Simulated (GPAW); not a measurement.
Entries from a set of simulations; values are calculated unless marked as measured.

```cif
data_hf2cs2
_symmetry_space_group_name_H-M 'P 1'
_symmetry_Int_Tables_number 1
_cell_length_a 3.4417
_cell_length_b 3.4417
_cell_length_c 21.7596
_cell_angle_alpha 90.000
_cell_angle_beta 90.000
_cell_angle_gamma 120.000
_cell_volume 223.21
loop_
_atom_site_label
_atom_site_type_symbol
_atom_site_fract_x
_atom_site_fract_y
_atom_site_fract_z
_atom_site_occupancy
S1 S 0.33333 0.66667 0.36765 1
Hf2 Hf 0.66667 0.33333 0.43911 1
C3 C 0.00000 0.00000 0.50000 1
Hf4 Hf 0.33333 0.66667 0.56089 1
S5 S 0.66667 0.33333 0.63235 1
_calc_subject 'Work function of Hf2CS2 MXene monolayer at several levels'
_calc_method 'GPAW, PAW setups; slab in vacuum (and 2 further levels or steps)'
_calc_program 'GPAW 26.7.0'
_calc_settings_of_one_run 'mode pw, cutoff 500 eV, PBE, k mesh (12, 12), fermi-dirac smearing, smearing width 0.05 eV, nbands 160, dipole on, probe 5.8 Å, vac 8 Å'
_calc_cost '10 runs, 24 min in all on 1 thread of INTEL XEON PLATINUM 8581C at 2.10GHz (Emerald Rapids), shared host (the runs of this entry)'
_calc_notes 'The layer’s cell and atoms come from the relaxation; spin-orbit coupling and temperature are left out.'
_calc_work_function_upper_and_lower_face '6.213 and 6.208 eV'
_calc_dipole_along_the_normal '-4.9e-4 e Å, near the numerical noise'
```

[Logs are printed without paths, hosts, clocks, repeated set-up lines and the standing remarks that a program may print on its own settings, such as how far it seeks lower states.]

[Hosts, paths, dates, database ids (printed as entryN), source tags and the programs' standing remarks are cut or masked in the printed files.]
